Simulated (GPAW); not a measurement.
# STM contrast on 1T-HfS2 monolayer

Aim: Tersoff-Hamann images of 1T-HfS2 monolayer at several biases.

Method: GPAW, PAW setups; layer in a repeated cell with vacuum, relaxation of atoms and in-plane cell, in the first sound run; inputs show where later runs differ, in GPAW 26.7.0.

**1. The structure**

The cell holds 3 atoms: 2 S and 1 Hf. Cell: a = 3.640 Å, b = 3.640 Å, c = 21.212 Å, α = 90.0°, β = 90.0°, γ = 120.0°. Vacuum lies along c.

Structure file:

```cif
data_structure
_symmetry_space_group_name_H-M 'P 1'
_symmetry_Int_Tables_number 1
_cell_length_a 3.6400
_cell_length_b 3.6400
_cell_length_c 21.2122
_cell_angle_alpha 90.000
_cell_angle_beta 90.000
_cell_angle_gamma 120.000
_cell_volume 243.40
loop_
_atom_site_label
_atom_site_type_symbol
_atom_site_fract_x
_atom_site_fract_y
_atom_site_fract_z
_atom_site_occupancy
S1 S 0.66667 0.33333 0.42428 1
Hf2 Hf 0.00000 0.00000 0.50000 1
S3 S 0.33333 0.66667 0.57571 1
```

**2. Relaxing the atoms**

The atoms are relaxed first, since the surface dipole, and with it the work function, follows the positions of the outer layers.

run.py reads:

```python
import json
import numpy as np
from ase import Atoms
from ase.filters import FrechetCellFilter
from ase.optimize import BFGS
from gpaw import GPAW, PW

slab = Atoms(
    ['S', 'Hf', 'S'],
    positions=[
        [1.82000, 1.05078, 9.00000],
        [0.00000, 0.00000, 10.60608],
        [-0.00000, 2.10155, 12.21216]],
    cell=[[3.64, 0.0, 0.0], [-1.82, 3.15233, 0.0], [0.0, 0.0, 21.2122]],
    pbc=[True, True, True])

slab.calc = GPAW(mode=PW(600), xc='PBE', kpts={'size': (9, 9, 1), 'gamma': True},
                 occupations={'name': 'fermi-dirac', 'width': 0.05}, nbands='160%',
                 convergence={'density': 1e-05}, maxiter=200,
                 symmetry={'tolerance': 1e-3}, txt='slab.txt')
result = {}
# The in-plane cell is free; stress needs a cell that repeats along all three vectors
path = []
opt = BFGS(FrechetCellFilter(slab, mask=[1, 1, 0, 0, 0, 1]), maxstep=0.2)
opt.attach(lambda: path.append((slab.get_potential_energy(), slab.positions.tolist(), slab.get_forces().tolist())))
result['relaxed'] = bool(opt.run(fmax=0.02, steps=45))
result['path'] = path
result['cell'] = slab.cell.tolist()
print('in-plane lattice', slab.cell.cellpar().round(4)[[0, 1, 5]])
energy = slab.get_potential_energy()
fermi = slab.calc.get_fermi_level()
v = slab.calc.get_electrostatic_potential().mean((0, 1)) - fermi
n = slab.calc.get_pseudo_density().mean((0, 1))
L = slab.cell[2, 2]
z = np.arange(len(v)) * L / len(v)
low, high = slab.positions[:, 2].min(), slab.positions[:, 2].max()
below, above = np.interp([low - 6.8, high + 6.8], z, v)
slopes = [np.interp(x, z, np.gradient(v, z)) for x in (low - 6.8, high + 6.8)]
eps = np.array([[slab.calc.get_eigenvalues(k, s) for k in range(len(slab.calc.get_ibz_k_points()))]
                for s in range(slab.calc.get_number_of_spins())]) - fermi
top, bottom = eps[eps < 0].max(), eps[eps > 0].min()
dipole = slab.get_dipole_moment()[2]
print(f'energy {energy:.4f} eV, Fermi level {fermi:.4f} eV, dipole {dipole:.5f} e A')
print(f'potential 6.8 A off the faces, from the Fermi level: lower {below:.4f} eV, upper {above:.4f} eV')
print(f'slope of the potential there: lower {slopes[0]:.5f}, upper {slopes[1]:.5f} eV/A')
print(f'nearest levels on the mesh: {top:.4f} and {bottom:.4f} eV')
print('magnetic moment', round(slab.get_magnetic_moment(), 3))
result.update(energy=energy, fermi=fermi, dipole=dipole, below=below, above=above, slopes=slopes, edges=[top, bottom],
              z=z.tolist(), v=v.tolist(), n=n.tolist(), positions=slab.positions.tolist(),
              forces=slab.get_forces(apply_constraint=False).tolist(), moments=slab.get_magnetic_moments().tolist())
json.dump(result, open('result.json', 'w'))
```

Command:

```sh
OMP_NUM_THREADS=1 OPENBLAS_NUM_THREADS=1 python run.py
```

The log of the run:

```text
Step          Energy          fmax
BFGS:    0      -20.179489        1.672309
BFGS:    1      -20.264987        1.386770
BFGS:    2      -20.413675        0.509166
BFGS:    3      -20.421302        0.311981
BFGS:    4      -20.426653        0.217710
BFGS:    5      -20.439861        0.164474
BFGS:    6      -20.442520        0.068965
BFGS:    7      -20.442938        0.009000
in-plane lattice [  3.653   3.653 120.   ]
energy -20.4429 eV, Fermi level -2.6121 eV, dipole -0.00049 e A
potential 6.8 A off the faces, from the Fermi level: lower 5.7827 eV, upper 5.7841 eV
slope of the potential there: lower -0.00028, upper -0.00031 eV/A
nearest levels on the mesh: -0.6396 and 0.6966 eV
magnetic moment 0.0
```

It took 4.2 min on 1 thread of Arm Neoverse V2, shared host; peak memory 0.34 GiB.

This step gave:

| Property | Result |
| --- | --- |
| dipole along the normal | -4.86e-4 e·Å |
| levels nearest the Fermi level on the mesh | -0.6396, 0.6966 eV from the Fermi level |

The electrostatic potential energy of an electron (without an applied field's), less the Fermi level, planar mean by z:

```
z (Å)  electrostatic potential energy of an electron (without an applied field's), less the Fermi level, planar mean (eV)
    0                                                                                                                5.78
    1                                                                                                                5.78
    2                                                                                                                5.78
    3                                                                                                                5.78
    4                                                                                                                5.78
    5                                                                                                                5.78
    6                                                                                                                5.78
    7                                                                                                                5.74
    8                                                                                                                4.75
    9                                                                                                               -11.2
   10                                                                                                               -7.91
   11                                                                                                               -11.8
   12                                                                                                               -13.5
   13                                                                                                                3.78
   14                                                                                                                5.70
   15                                                                                                                5.78
   16                                                                                                                5.78
   17                                                                                                                5.78
   18                                                                                                                5.78
   19                                                                                                                5.78
   20                                                                                                                5.78
   21                                                                                                                5.78
```

Table of pseudo valence density, planar mean by z:

```
z (Å)  pseudo valence density, planar mean (e/Å³)
    5                                      4.7e-6
    6                                      1.0e-4
    7                                     0.00243
    8                                      0.0586
    9                                       0.326
   10                                       0.462
   11                                       0.608
   12                                       0.337
   13                                       0.109
   14                                     0.00472
   15                                      2.0e-4
   16                                      9.0e-6
```

The relaxation lowered the energy of the cell by 0.263 eV (energies extrapolated to zero smearing; the optimiser's log prints free energies). The largest force left on a free atom is 0.0075 eV/Å.

(Continued in part 2 of 2.)

[Logs are printed without paths, hosts, clocks, repeated set-up lines and the standing remarks that a program may print on its own settings, such as how far it seeks lower states.]

[Hosts, paths, dates, database ids (printed as entryN), source tags and the programs' standing remarks are cut or masked in the printed files.]
